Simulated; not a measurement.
# Stretching the linear Co chain

Wanted: energy, moment and open channels of the linear Co chain from 12 % compression to 30 % stretch.

Calculated with an electronic-structure code; DFT PBE, plane waves, PAW; relaxation of a chain's period, in the first sound run; inputs show where later runs differ.

### Step 1. Starting point

The cell holds 1 atom: 1 Co. Its edges and angles: a = 7.500 Å, b = 7.500 Å, c = 2.344 Å, α = 90.0°, β = 90.0°, γ = 90.0°. Vacuum lies along a and b. The structure's axis is c.

As a file:

```cif
data_structure
_symmetry_space_group_name_H-M 'P 1'
_symmetry_Int_Tables_number 1
_cell_length_a 7.5000
_cell_length_b 7.5000
_cell_length_c 2.3436
_cell_angle_alpha 90.000
_cell_angle_beta 90.000
_cell_angle_gamma 90.000
_cell_volume 131.83
loop_
_atom_site_label
_atom_site_type_symbol
_atom_site_fract_x
_atom_site_fract_y
_atom_site_fract_z
_atom_site_occupancy
Co1 Co 0.50000 0.50000 0.00000 1
```

### Step 2. Relaxation of atoms and period

Band widths follow the bond lengths, so the chain is relaxed first. The atoms and the third cell vector are free; the box across stays fixed as vacuum. Moments are seeded so that a magnetic state can form if it lies lower. A Fermi-Dirac smearing is set since the result may be a metal. The pressure printed is a third of the stress's trace over the whole box, vacuum included; only the stress along the axis is relaxed.

The input, input.yaml:

```yaml
crystal:
  lattice:
    - [7.5, 0.0, 0.0]
    - [0.0, 7.5, 0.0]
    - [0.0, 0.0, 2.3436]
  atoms:
    - { symbol: Co, position: [0.5, 0.5, 0.0], spin: 2.0 }
magnetization:
  spin_polarized: true
kpoints:
  mp_grid: { grid: [1, 1, 35] }
scf:
  occupations: { method: fermi_dirac, width: 0.05 }
hamiltonian:
  xc: pbe
relax:
  cell: { fix: [a, b, alpha, beta, gamma] }
  max_steps: 60
```

Started as:

```sh
dft run input.yaml --threads 4 --pin off --max-ram 8192MiB --backend cpu --events-out ev --progress --plain --runs-dir out
```

Numbers of over 12 decimals in the logs are rounded to 6 here.

The program printed:

```text
Engine: dft, aarch64-unknown-linux-gnu
Pseudopotentials: kind: paw
Pseudopotential: Co, paw, valence charge 17, recommended cutoff 420 eV (normal), Co.paw
Functional definition: PBE
  parameter kappa = 0.804
  parameter beta = 0.066725
  exchange = pbe_x(kappa = kappa, mu = beta*pi^2/3)
  correlation = pbe_c(beta = beta)
Crystal: 1 atoms, lattice volume = 131.827 Å³
Basis set: ecut = 420 eV, 2551 PW (Γ), exchange–correlation on 108×108×32 points (8 copies of the dense FFT grid, shifted against one another)
Bands: 14, of which v1, the nominal top of the filled ones, is band 9 counted from 1 (8 counted from 0)
Symmetry: 16 space group operations
Space group: P4/mmm (ITA 123), of the structure as read, at distance tolerance 5.1e-5 Å
Magnetic group: BNS 123.339 (UNI 999), of the structure as read, at distance tolerance 5.1e-5 Å
k-points: 18 of 35
Non-local potential: Co, projectors of the file, l = 0: 3, l = 1: 2, l = 2: 3, l = 3: 1
PAW form: soft (Blöchl's): semilocal exchange-correlation on the pseudo side does not see the compensation charge
PAW one-centre angular grid: Co, 590 points (default); XC on 64 Gauss nodes
Initial density: superposition of atomic densities (neutral atoms: chi_scale 0, normalization atom)
Starting moments: Σ|m| = 2 μB on 1 of 1 site
Initial wavefunctions: pseudopotential atomic-orbital guess
Functional: x = pbe(κ = 0.804, μ = 0.219515), c = pbe(β = 0.066725)
SCF iter   1: F=—  HF=-5121.957083 eV  |F-HF|=—  |Δ(HF+E_count)|=         —  Δρ=3.24e-2 (↑3.24e-2 ↓8.72e-3)  dr2=1.32e0  dr2_m=3.87e-1  M=2.321 μB ∫|m|=2.327 μB  β_m=0.30  ethr=3.10e-3  ⟨swp⟩=5.2  Hψ=2929  notcnv=0
Mixer restart at iter 1: flushing history
preconditioner: auto → LDOS  [metal: Δε(μ)=0.033 eV  Ē_g=6.197 eV  σ=0.050 eV  W_gap=0.16  n_scr=20 (ndim 8)  ℏωp=9.7 eV  f_vac=0.695  D(μ)=4.23/eV (n_scr^D=24)]
spin=Collinear: LDOS preconditioning applied to the charge; magnetization (m = ρ↑ − ρ↓) channel mixes plain (no charge-response kernel on spin).
SCF iter   2: F=—  HF=-5122.360995 eV  |F-HF|=—  |Δ(HF+E_count)|=   4.04e-1  Δρ=1.81e-2 (↑1.81e-2 ↓9.92e-3)  dr2=3.67e-1  dr2_m=2.10e-1  M=2.332 μB ∫|m|=2.344 μB  β_m=0.52  ethr=3.10e-3  ⟨swp⟩=2.4  Hψ=1142  notcnv=0  defer=7
SCF iter   3: F=—  HF=-5122.819580 eV  |F-HF|=—  |Δ(HF+E_count)|=   4.59e-1  Δρ=3.49e-3 (↑3.49e-3 ↓2.59e-3)  dr2=1.77e-2  dr2_m=8.53e-3  M=2.313 μB ∫|m|=2.341 μB  β_m=0.60  ethr=2.16e-3  ⟨swp⟩=3.0  Hψ=941  notcnv=0  defer=7
SCF iter   4: F=—  HF=-5123.197334 eV  |F-HF|=—  |Δ(HF+E_count)|=         —  Δρ=2.05e-2 (↑1.70e-3 ↓2.05e-2)  dr2=8.03e-2  dr2_m=1.29e-1  M=2.313 μB ∫|m|=2.337 μB  β_m=1.00  ethr=1.04e-4  ⟨swp⟩=2.5  Hψ=1084  notcnv=0  defer=7
Mixer restart at iter 4: flushing history
SCF iter   5: F=—  HF=-5122.993379 eV  |F-HF|=—  |Δ(HF+E_count)|=   2.04e-1  Δρ=1.18e-3 (↑8.79e-4 ↓1.18e-3)  dr2=4.09e-4  dr2_m=1.15e-3  M=2.308 μB ∫|m|=2.330 μB  β_m=0.60  ethr=2.94e-4  ⟨swp⟩=2.5  Hψ=1029  notcnv=0  defer=7
SCF iter   6: F=—  HF=-5122.994340 eV  |F-HF|=—  |Δ(HF+E_count)|=   9.61e-4  Δρ=6.57e-4 (↑6.57e-4 ↓4.28e-4)  dr2=1.35e-4  dr2_m=3.03e-4  M=2.309 μB ∫|m|=2.330 μB  β_m=0.80  ethr=2.41e-6  ⟨swp⟩=2.1  Hψ=1229  notcnv=0  defer=8
SCF iter   7: F=—  HF=-5122.994691 eV  |F-HF|=—  |Δ(HF+E_count)|=   3.51e-4  Δρ=4.65e-4 (↑2.32e-4 ↓4.65e-4)  dr2=3.06e-4  dr2_m=1.91e-5  M=2.308 μB ∫|m|=2.328 μB  β_m=0.66  ethr=7.93e-7  ⟨swp⟩=2.0  Hψ=982  notcnv=0  defer=8
SCF iter   8: F=—  HF=-5122.994620 eV  |F-HF|=—  |Δ(HF+E_count)|=   7.15e-5  Δρ=3.64e-5 (↑3.64e-5 ↓3.24e-5)  dr2=8.31e-7  dr2_m=9.31e-7  M=2.308 μB ∫|m|=2.329 μB  β_m=0.83  ethr=7.93e-7  ⟨swp⟩=2.4  Hψ=940  notcnv=0  defer=8
SCF iter   9: F=—  HF=-5122.994622 eV  |F-HF|=—  |Δ(HF+E_count)|=   1.88e-6  Δρ=3.75e-6 (↑3.61e-6 ↓3.75e-6)  dr2=1.46e-8  dr2_m=6.66e-9  M=2.309 μB ∫|m|=2.329 μB  β_m=0.79  ethr=4.89e-9  ⟨swp⟩=2.0  Hψ=925  notcnv=0  defer=8
SCF iter  10: F=-5122.994622 eV  HF=-5122.994622 eV  |F-HF|=3.35e-9  |Δ(HF+E_count)|=   2.28e-8  Δρ=2.79e-6 (↑9.44e-7 ↓2.79e-6)  dr2=5.69e-9  dr2_m=2.13e-9  M=2.309 μB ∫|m|=2.329 μB  ethr=8.59e-11  ⟨swp⟩=1.9  Hψ=1578  notcnv=0
SCF 1 converged in 10 iterations: F = -5122.994622 eV  dr2 = 5.69e-9
  greatest PAW one-centre occupation: 1.003 electrons in one spin orbital (limit 2), on the Co atom at site 0 (counted from 0), in its partial waves of l = 1
relax step   1: F+E_penalty+E_count = -5122.99462154 eV  Δ(F+E_penalty+E_count) = +0.000e0 eV  max|allowed force component| = 0.000e0 eV/Å  Δτ_max = 0.0000 Å  P = -0.761 GPa  Ω = 131.827 Å³  fix = [a, b, alpha, beta, gamma]  reactions: a -0.154, b -0.154 GPa  (10 SCF iters, dr2 threshold 1.00e-7 eV, accepted)
Crystal: 1 atoms, lattice volume = 129.398 Å³
Basis set: ecut = 420 eV, 2527 PW (Γ), exchange–correlation on 108×108×32 points (8 copies of the dense FFT grid, shifted against one another)
Initial density: handed on by an earlier stage of this run
Starting moments: Σ|m| = 2 μB on 1 of 1 site; this step starts from the density that it was given
Initial wavefunctions: those handed on with the density
iter 1 solved again at ethr=4.39e-6 eV; its pass at ethr=3.10e-3 eV (dr2=7.46e-4 eV) is discarded
SCF iter   1: F=—  HF=-5123.019897 eV  |F-HF|=—  |Δ(HF+E_count)|=         —  Δρ=7.72e-4 (↑4.27e-4 ↓7.72e-4)  dr2=9.13e-4  dr2_m=1.10e-4  M=2.307 μB ∫|m|=2.326 μB  β_m=0.65  ethr=4.39e-6  ⟨swp⟩=2.2  Hψ=3415  notcnv=0
preconditioner: auto → Resta (q_TF=auto, 1.945 Å⁻¹)  ε∞=3.5  [insulator: Δε(μ)=0.138 eV  Ē_g=6.191 eV  σ=0.050 eV  W_gap=0.59  n_scr=20 (ndim 8)  ℏωp=9.8 eV  f_vac=0.718  D(μ)=1.08/eV (n_scr^D=8)  ε∞_Penn≈3.5  vacuum switching on, ρ_ref=2.8e-3 e/Å³]
spin=Collinear: Resta preconditioning applied to the charge; magnetization (m = ρ↑ − ρ↓) channel mixes plain (no charge-response kernel on spin).
SCF iter   2: F=—  HF=-5123.019701 eV  |F-HF|=—  |Δ(HF+E_count)|=   1.95e-4  Δρ=6.20e-4 (↑6.20e-4 ↓5.15e-4)  dr2=9.63e-4  dr2_m=1.33e-5  M=2.305 μB ∫|m|=2.324 μB  β_m=0.36  ethr=4.39e-6  ⟨swp⟩=2.0  Hψ=994  notcnv=0
SCF iter   3: F=—  HF=-5123.019792 eV  |F-HF|=—  |Δ(HF+E_count)|=   9.06e-5  Δρ=1.95e-4 (↑1.54e-4 ↓1.95e-4)  dr2=1.25e-4  dr2_m=1.18e-5  M=2.305 μB ∫|m|=2.324 μB  β_m=0.64  ethr=4.39e-6  ⟨swp⟩=2.0  Hψ=704  notcnv=0
SCF iter   4: F=—  HF=-5123.020188 eV  |F-HF|=—  |Δ(HF+E_count)|=   3.96e-4  Δρ=2.13e-4 (↑2.80e-5 ↓2.13e-4)  dr2=6.21e-5  dr2_m=1.54e-5  M=2.302 μB ∫|m|=2.321 μB  β_m=0.54  ethr=7.36e-7  ⟨swp⟩=2.0  Hψ=834  notcnv=0
[...]
SCF iter   4: F=—  HF=-5123.038642 eV  |F-HF|=—  |Δ(HF+E_count)|=   2.42e-4  Δρ=3.19e-4 (↑1.16e-4 ↓3.19e-4)  dr2=1.07e-4  dr2_m=2.21e-5  M=2.229 μB ∫|m|=2.255 μB  β_m=0.78  ethr=1.04e-6  ⟨swp⟩=2.0  Hψ=976  notcnv=0
SCF iter   5: F=—  HF=-5123.038628 eV  |F-HF|=—  |Δ(HF+E_count)|=   1.44e-5  Δρ=3.70e-5 (↑1.83e-5 ↓3.70e-5)  dr2=7.56e-7  dr2_m=6.82e-7  M=2.230 μB ∫|m|=2.255 μB  β_m=0.87  ethr=6.32e-7  ⟨swp⟩=2.0  Hψ=835  notcnv=0
SCF iter   6: F=—  HF=-5123.038631 eV  |F-HF|=—  |Δ(HF+E_count)|=   3.53e-6  Δρ=5.31e-6 (↑5.31e-6 ↓5.19e-6)  dr2=4.22e-8  dr2_m=8.57e-9  M=2.229 μB ∫|m|=2.255 μB  β_m=0.94  ethr=4.45e-9  ⟨swp⟩=2.0  Hψ=1007  notcnv=0
SCF iter   7: F=-5123.038631 eV  HF=-5123.038631 eV  |F-HF|=1.94e-9  |Δ(HF+E_count)|=   4.04e-8  Δρ=2.54e-6 (↑1.39e-6 ↓2.54e-6)  dr2=6.58e-9  dr2_m=1.71e-9  M=2.229 μB ∫|m|=2.255 μB  ethr=2.48e-10  ⟨swp⟩=2.5  Hψ=1688  notcnv=0
SCF 3 converged in 7 iterations: F = -5123.038631 eV  dr2 = 6.58e-9
relax step   3: F+E_penalty+E_count = -5123.03863107 eV  Δ(F+E_penalty+E_count) = -1.832e-2 eV  max|allowed force component| = 0.000e0 eV/Å  Δτ_max = 0.0000 Å  P = +0.038 GPa  Ω = 123.994 Å³  energy of the carried Pulay correction = +7.926e-4 eV  fix = [a, b, alpha, beta, gamma]  reactions: a -0.153, b -0.153 GPa  (7 SCF iters, dr2 threshold 1.00e-7 eV, accepted)
[...]
relax step   4: F+E_penalty+E_count = -5123.03987045 eV  Δ(F+E_penalty+E_count) = -1.239e-3 eV  max|allowed force component| = 0.000e0 eV/Å  Δτ_max = 0.0000 Å  P = -0.124 GPa  Ω = 125.267 Å³  energy of the carried Pulay correction = +6.605e-4 eV  fix = [a, b, alpha, beta, gamma]  reactions: a -0.153, b -0.153 GPa  (9 SCF iters, dr2 threshold 1.00e-7 eV, accepted)
[...]
relax step   5: F+E_penalty+E_count = -5123.03992483 eV  Δ(F+E_penalty+E_count) = -5.438e-5 eV  max|allowed force component| = 0.000e0 eV/Å  Δτ_max = 0.0000 Å  P = -0.103 GPa  Ω = 125.095 Å³  energy of the carried Pulay correction = +6.782e-4 eV  fix = [a, b, alpha, beta, gamma]  reactions: a -0.153, b -0.153 GPa  (8 SCF iters, dr2 threshold 1.07e-8 eV, accepted)
Basis set: ecut = 420 eV, 2463 PW (Γ), exchange–correlation on 108×108×30 points (8 copies of the dense FFT grid, shifted against one another)
Initial wavefunctions: pseudopotential atomic-orbital guess (no wavefunctions were taken with the density)
iter 1 solved again at ethr=1.92e-7 eV; its pass at ethr=3.10e-3 eV (dr2=3.26e-5 eV) is discarded
SCF iter   1: F=—  HF=-5123.039273 eV  |F-HF|=—  |Δ(HF+E_count)|=         —  Δρ=5.70e-5 (↑4.62e-5 ↓5.70e-5)  dr2=1.39e-6  dr2_m=2.36e-7  M=2.246 μB ∫|m|=2.270 μB  β_m=0.65  ethr=1.92e-7  ⟨swp⟩=3.1  Hψ=4335  notcnv=0
preconditioner: auto → Resta (q_TF=auto, 1.956 Å⁻¹)  ε∞=3.4  [insulator: Δε(μ)=0.140 eV  Ē_g=6.382 eV  σ=0.050 eV  W_gap=0.52  n_scr=20 (ndim 8)  ℏωp=10.0 eV  f_vac=0.721  D(μ)=1.17/eV (n_scr^D=8)  ε∞_Penn≈3.4  vacuum switching on, ρ_ref=3.0e-3 e/Å³]
spin=Collinear: Resta preconditioning applied to the charge; magnetization (m = ρ↑ − ρ↓) channel mixes plain (no charge-response kernel on spin).
SCF iter   2: F=—  HF=-5123.039272 eV  |F-HF|=—  |Δ(HF+E_count)|=   1.24e-6  Δρ=1.98e-5 (↑1.41e-5 ↓1.98e-5)  dr2=2.96e-7  dr2_m=2.49e-8  M=2.246 μB ∫|m|=2.270 μB  β_m=0.63  ethr=8.16e-9  ⟨swp⟩=2.8  Hψ=837  notcnv=0
SCF iter   3: F=—  HF=-5123.039272 eV  |F-HF|=—  |Δ(HF+E_count)|=   3.61e-8  Δρ=1.32e-5 (↑1.22e-5 ↓1.32e-5)  dr2=3.62e-7  dr2_m=9.02e-10  M=2.246 μB ∫|m|=2.270 μB  β_m=0.49  ethr=1.74e-9  ⟨swp⟩=2.3  Hψ=743  notcnv=0
SCF iter   4: F=—  HF=-5123.039272 eV  |F-HF|=—  |Δ(HF+E_count)|=   3.69e-8  Δρ=4.45e-6 (↑7.72e-7 ↓4.45e-6)  dr2=1.47e-8  dr2_m=6.58e-9  M=2.246 μB ∫|m|=2.270 μB  β_m=0.75  ethr=1.74e-9  ⟨swp⟩=2.3  Hψ=755  notcnv=0
SCF iter   5: F=—  HF=-5123.039272 eV  |F-HF|=—  |Δ(HF+E_count)|=   5.11e-8  Δρ=2.62e-6 (↑2.62e-6 ↓1.61e-6)  dr2=1.06e-8  dr2_m=5.61e-10  M=2.246 μB ∫|m|=2.269 μB  β_m=0.87  ethr=8.65e-11  ⟨swp⟩=2.0  Hψ=825  notcnv=0
SCF iter   6: F=—  HF=-5123.039272 eV  |F-HF|=—  |Δ(HF+E_count)|=  3.72e-10  Δρ=7.49e-7 (↑7.49e-7 ↓2.87e-7)  dr2=3.86e-10  dr2_m=1.53e-10  M=2.246 μB ∫|m|=2.269 μB  β_m=0.94  ethr=6.21e-11  ⟨swp⟩=2.0  Hψ=659  notcnv=0
SCF iter   7: F=—  HF=-5123.039272 eV  |F-HF|=—  |Δ(HF+E_count)|=   6.39e-9  Δρ=1.89e-7 (↑9.77e-8 ↓1.89e-7)  dr2=2.40e-11  dr2_m=2.13e-11  M=2.246 μB ∫|m|=2.269 μB  β_m=0.97  ethr=2.27e-12  ⟨swp⟩=2.0  Hψ=812  notcnv=0
SCF iter   8: F=—  HF=-5123.039272 eV  |F-HF|=—  |Δ(HF+E_count)|=  1.55e-10  Δρ=6.57e-8 (↑2.08e-8 ↓6.57e-8)  dr2=4.70e-12  dr2_m=1.75e-12  M=2.246 μB ∫|m|=2.269 μB  β_m=0.98  ethr=1.00e-12  ⟨swp⟩=2.0  Hψ=638  notcnv=0
SCF iter   9: F=-5123.039272 eV  HF=-5123.039272 eV  |F-HF|=2.73e-12  |Δ(HF+E_count)|=  1.64e-11  Δρ=4.95e-8 (↑1.21e-8 ↓4.95e-8)  dr2=3.16e-12  dr2_m=5.82e-13  M=2.246 μB ∫|m|=2.269 μB  ethr=1.00e-12  ⟨swp⟩=4.1  Hψ=1913  notcnv=0
SCF 6 converged in 9 iterations: F = -5123.039272 eV  dr2 = 3.16e-12
relax step   6: F+E_penalty+E_count = -5123.03927201 eV  Δ(F+E_penalty+E_count) = +6.528e-4 eV  max|allowed force component| = 0.000e0 eV/Å  Δτ_max = 0.0000 Å  P = -0.103 GPa  Ω = 125.095 Å³  fix = [a, b, alpha, beta, gamma]  reactions: a -0.153, b -0.153 GPa  stress off target by 3.32e-3 GPa on what of the cell is left free  SCF on the basis re-selected at this cell (its energy is not comparable with the rows above)  (9 SCF iters)
basis re-selected at this cell: Δ(F+E_penalty+E_count) = +6.528e-4 eV, ΔP = +0.000 GPa vs the last step (what re-selecting the basis moved, of the pressure what is left beyond the Pulay correction that the steps carried, after the strain that the cell walked since its last selection, with what the two solves' SCF thresholds leave and, on support functions, any second-order correction that the steps lacked; it is no measure of the basis error at this ecutwfc). The dense FFT grid was sized anew with the basis: this SCF ran on 54×54×15 points, the steps before it on 54×54×16, so part of this shift can come from that change (see relax.cell in the input reference). [rest of the remark cut]
SCF converged after 9 iterations
Magnetization: 2.2457 μB (9.6228 up, 7.3772 down)
Absolute magnetization: 2.2694 μB (∫|ρ↑−ρ↓|, with the PAW one-centre terms)
Spin contamination: 0.0126 ħ² per cell (⟨S²⟩ above its minimum at these occupations)
Per-site moments (μB) at R_I (Å): [(2.062752, 0.917367)]
Free energy (F): -5123.039272 eV
Harris-Foulkes:  -5123.039272 eV  (|F-HF|=2.73e-12)
Internal energy: -5123.029349 eV  (E = F + TS)
E sigma→0 (E₀):  -5123.034311 eV
Entropy (-TS):   -0.009923 eV (-9.923 meV/atom)
Fermi energy:    -2.358062 eV
--- Per-component energies (eV) ---
  E_band       = -593.996405
  E_kinetic    = 450.531634
  E_local      = -7124.904633  (includes V_loc(G=0)·N_el)
  E_nonlocal   = 464.940795
  E_hartree    = 3158.656277
  E_xc         = -154.341065
  E_vxc        = -198.677172  (∫ρ·V_xc dr)
  E_paw        = -1523.393280  (= ΣΔE_a)
  E_vpaw       = -503.199484  (= ΣTr[D̂ρ^β])
  E_aug_tail   = 0.000082  (compensation charges beyond the density's cutoff)
  E_ewald      = -394.519160
  E_smearing   = -0.009923  (= −TS)
  E_closure    = -0.000000  (closes the sum)
  Σ components = -5123.039272   (vs F -5123.039272, Δ=0.00e0)
--- Forces (eV/Å), atoms counted from 1 ---
  atom   1  Co     0.00000000     0.00000000     0.00000000
  max |Σ_I F_I| component: 4.04e-28 eV/Å
--- Stress (GPa, compression-positive) ---
       -0.152681       0.000000       0.000000
        0.000000      -0.152681       0.000000
        0.000000       0.000000      -0.003323
  P = ⅓ Tr σ = -0.1029 GPa (-1.029 kbar)
--- Relaxed structure (5 steps of the walk, 5 accepted, 1 SCFs on fresh bases) ---
  F+E_penalty+E_count = -5123.03927201 eV   max|allowed force component| = 0.000e0 eV/Å   (the final SCF, on the basis selected at the relaxed cell)
  cell:  # Å, volume = 125.0955 Å³
    - [7.5, 0.0, 0.0]
    - [0.0, 7.5, 0.0]
    - [0.0, 0.0, 2.223919]
  atoms:
    - { symbol: Co, position: [0.5, 0.5, 0.0] }
```

Wall time 7.2 s (4 threads of Arm Neoverse V1, shared host); peak memory 0.4 GiB; 26 s of CPU time.

Relaxation path:

```tsv
step	energy less that of the first step (eV)	largest force component (eV/Å)	pressure (GPa)	volume (Å³)
1	0.0000	0.0000	-0.76	131.83
2	-0.0257	0.0000	-0.56	129.40
3	-0.0440	0.0000	0.04	123.99
4	-0.0452	0.0000	-0.12	125.27
5	-0.0453	0.0000	-0.10	125.10
6*	-0.0446	0.0000	-0.10	125.10
```

Relaxation steps marked * repeat the geometry before them on a plane-wave basis chosen anew for their cell, so energy and pressure can jump there.

```tsv
cell as run	before	after	change
c (Å)	2.344	2.224	-5.1 %
```

Final coordinates:

```cif
data_structure
_symmetry_space_group_name_H-M 'P 1'
_symmetry_Int_Tables_number 1
_cell_length_a 7.5000
_cell_length_b 7.5000
_cell_length_c 2.2239
_cell_angle_alpha 90.000
_cell_angle_beta 90.000
_cell_angle_gamma 90.000
_cell_volume 125.10
loop_
_atom_site_label
_atom_site_type_symbol
_atom_site_fract_x
_atom_site_fract_y
_atom_site_fract_z
_atom_site_occupancy
Co1 Co 0.50000 0.50000 0.00000 1
```

Numbers from this step:

```
energy at zero smearing    : -5123.0343 eV
total moment               : 2.246 μB
absolute moment            : 2.269 μB
cell length along the wire : 2.224 Å
```

Site moment by atom:

```tsv
atom	site moment (μB)
Co1	2.06
```

The cell's length comes to 2.224 Å with an absolute moment of 2.27 μB a cell.

(Continued in part 2 of 3.)

[Logs are printed without paths, hosts, clocks, repeated set-up lines and the standing remarks that a program may print on its own settings, such as how far it seeks lower states.]

[Hosts, paths, dates, database ids (printed as entryN), source tags and the programs' standing remarks are cut or masked in the printed files.]
